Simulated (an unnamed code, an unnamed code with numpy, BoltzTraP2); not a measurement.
# Strain and the band edges of KScSe2 (invented, chalcopyrite type), part 2 of 2

Wanted: volume and shear deformation potentials of KScSe2 (invented, chalcopyrite type), with elastic constants from the same runs. The cell was relaxed beforehand at this level; its volume lies 26.7 % under that of the starting entry.

unnamed code; DFT PBEsol, scalar-relativistic, plane waves, PAW.

So far. Step 5 (Strained cell: uniform, -0.5 %): The pressure is 0.38 GPa.

## (8) Strained cell: along z, +0.5 % (continued)

From the run's Fermi level; bands 1 to 52 are filled. Levels at the listed points:

```csv
k1,k2,k3,band 50 (eV),band 51 (eV),band 52 (eV),band 53 (eV),band 54 (eV),band 55 (eV)
0,0,0,-1.959,-1.509,-1.509,1.285,1.443,1.727
0.5,0,0.5,-1.767,-1.532,-1.495,1.42,1.532,1.747
0,0.5,0,-1.767,-1.532,-1.495,1.42,1.532,1.747
0.5,0,0,-1.767,-1.532,-1.495,1.42,1.532,1.747
0,0.5,0.5,-1.767,-1.532,-1.495,1.42,1.532,1.747
-0.409,0.409,-0.409,-1.738,-1.399,-1.283,1.544,1.673,1.7
-0.409,0.409,0.409,-1.738,-1.399,-1.283,1.544,1.673,1.7
```

## (9) Strained cell: along z, -0.5 %

The opposite sign, so that central differences cancel the even orders.

The cell differs from the one that the last finished run ended in (a 7.055 → 7.023 Å, b 7.055 → 7.023 Å, c 7.055 → 7.023 Å, α 116.9 → 116.6°, β 116.9 → 116.6°, γ 95.4 → 96.0°).

input.yaml

```yaml
crystal:
  lattice:
    - [-3.6900335383, 3.6900335383, 4.6999729752]
    - [3.6900335383, -3.6900335383, 4.6999729752]
    - [3.6900335383, 3.6900335383, -4.6999729752]
  atoms:
    - { symbol: K, position: [0.0, 0.0, 0.0] }
    - { symbol: K, position: [0.75, 0.25, 0.5] }
    - { symbol: Sc, position: [0.5, 0.5, 0.0] }
    - { symbol: Sc, position: [0.25, 0.75, 0.5] }
    - { symbol: Se, position: [0.375, 0.8005741275, -0.0744258725] }
    - { symbol: Se, position: [0.875, 0.4494258725, 0.0744258725] }
    - { symbol: Se, position: [0.1994258725, 0.125, 0.5744258725] }
    - { symbol: Se, position: [0.5505741275, 0.625, 0.4255741275] }
kpoints:
  mp_grid: { grid: [4, 4, 4] }
hamiltonian:
  xc: pbesol
scf:
  occupations: { method: gaussian, width: 0.01 }
  n_extra_bands: 9
output:
  forces: true
  stress: true
  eigenvalues: true
  eigenstates:
    kpoints:
      - [0.0, 0.0, 0.0]
      - [0.5, 0.0, 0.5]
      - [0.0, 0.5, 0.0]
      - [0.5, 0.0, 0.0]
      - [0.0, 0.5, 0.5]
      - [-0.408987441, 0.408987441, -0.408987441]
      - [-0.408987441, 0.408987441, 0.408987441]
  write_potential: true
  volumetric_format: npy
relax:
  adjacent_minimum: "off"
  f_tol: 0.002
  max_steps: 30
```

Command:

```
dft run input.yaml --threads 4 --pin off --max-ram 9216MiB --backend cpu --events-out ev --progress --plain --runs-dir out
```

The job ended after 4.6 s (4 threads of AMD EPYC 9R45, shared host; peak memory 0.83 GiB; 17 s of CPU time).

From the run's Fermi level; bands 1 to 52 are filled. Levels at the listed points:

```csv
k1,k2,k3,band 50 (eV),band 51 (eV),band 52 (eV),band 53 (eV),band 54 (eV),band 55 (eV)
0,0,0,-1.95,-1.522,-1.522,1.274,1.444,1.734
0.5,0,0.5,-1.77,-1.532,-1.494,1.411,1.529,1.742
0,0.5,0,-1.77,-1.532,-1.494,1.411,1.529,1.742
0.5,0,0,-1.77,-1.532,-1.494,1.411,1.529,1.742
0,0.5,0.5,-1.77,-1.532,-1.494,1.411,1.529,1.742
-0.409,0.409,-0.409,-1.745,-1.39,-1.27,1.541,1.67,1.698
-0.409,0.409,0.409,-1.745,-1.39,-1.27,1.541,1.67,1.698
```

## (10) Deformation potentials

Levels of different cells share no zero. Differences between bands need none; single edges are taken against the potential at the nuclei and a deep semicore band.

This step: DFT PBEsol, scalar-relativistic, plane waves, PAW (unnamed code with numpy post-processing).

This step gave:

| Property | Result |
| --- | --- |
| modulus for uniform scaling (Voigt) | 24.4 GPa |
| conduction volume potential | 0.266 eV, from the deepest semicore band |
| valence volume potential | 1.036 eV, from the deepest semicore band |
| longitudinal constants | 50.9, 50.9, 12.9 GPa, along x, y and z of the run's Cartesian frame, ions relaxed |
| effective acoustic potentials | 0.98, 1.63 eV, electrons and holes, as the scattering model takes them: the volume part, with a shear part where a uniaxial potential or b and d were obtained; below cubic symmetry the r.m.s. over the strain directions that were run, each counted once |
| bulk modulus | 12.6 GPa |
| volume deformation potential of the gap | -0.769 eV, dE_gap/dlnV |
| pressure coefficient of the gap | -243.6 meV/GPa |

Central differences at +-0.005; hydro per unit volume strain; mean over a degenerate set; potential at the nuclei: smooth potential under a Gaussian of 0.2 Å, mean over atoms; neither reference gives absolute potentials. Deformation, by row:

```csv
strain,band,point,kx (Å⁻¹),ky (Å⁻¹),kz (Å⁻¹),"dE/d(strain), from the electrostatic potential at the nuclei (eV)",the same from the deepest semicore band (eV),lowest branch less the mean (eV),highest branch less the mean (eV)
hydro,conduction,Γ,0,0,0,0.173,0.266,-,-
hydro,conduction,N,0.426,0,-0.333,1.23,1.324,-,-
hydro,valence,"(-0.59,-0.41,0.41)",0,0.155,-0.665,0.942,1.036,-,-
xx,conduction,Γ,0,0,0,-0.545,-0.279,-,-
xx,conduction,N,0.426,0,-0.333,0.639,0.905,-,-
xx,conduction,N,0,-0.426,-0.333,1.66,1.926,-,-
xx,valence,"(-0.59,-0.41,0.41)",0,0.155,-0.665,1.578,1.844,-,-
xx,valence,"(-0.59,-0.41,0.41)",-0.155,0,-0.665,2.003,2.269,-,-
zz,conduction,Γ,0,0,0,1.6,1.358,-,-
zz,conduction,N,0.426,0,-0.333,1.381,1.139,-,-
zz,valence,"(-0.59,-0.41,0.41)",0,0.155,-0.665,-0.763,-1.005,-,-
```

One per cent more volume, by uniform scaling, moves the gap of 2.56 eV by -8 meV.

## (11) Results

```
modulus for uniform scaling (Voigt)     : 24.4 GPa
conduction volume potential             : 0.266 eV, from the deepest semicore band
valence volume potential                : 1.036 eV, from the deepest semicore band
longitudinal constants                  : 50.9, 50.9, 12.9 GPa, along x, y and z of the run's Cartesian frame, ions relaxed
effective acoustic potentials           : 0.98, 1.63 eV, electrons and holes, as the scattering model takes them: the volume part, with a shear part where a uniaxial potential or b and d were obtained; below cubic symmetry the r.m.s. over the strain directions that were run, each counted once
bulk modulus                            : 12.6 GPa
volume deformation potential of the gap : -0.769 eV, dE_gap/dlnV
pressure coefficient of the gap         : -243.6 meV/GPa
```

What this shows: The gap changes by -0.77 eV per unit of uniform volume strain, and by -244 meV per GPa of hydrostatic pressure. Uniform shrinking of the cell opens the gap. Pressure strains the axes unevenly, the soft one most, so the pressure coefficient follows from the strain along each axis and is not the volume potential over the bulk modulus. Differences between bands need no reference. Shifts of a single edge depend on the reference, and neither one used here is absolute. Spin–orbit coupling is left out, which can shift and split bands of the heavier elements. The structure was built on a prototype and is not known to exist; its stability against other structures was not tested. Below cubic symmetry pressure strains the axes unequally, so the pressure coefficient is built from the potentials along the axes and differs from −a/B.

[Launcher and loader lines and one remark on files are left out of these logs.]

[Logs are printed without paths, hosts, clocks, repeated set-up lines and the standing remarks that a program may print on its own settings, such as how far it seeks lower states.]

[Hosts, paths, dates, database ids (printed as entryN), source tags and the programs' standing remarks are cut or masked in the printed files.]
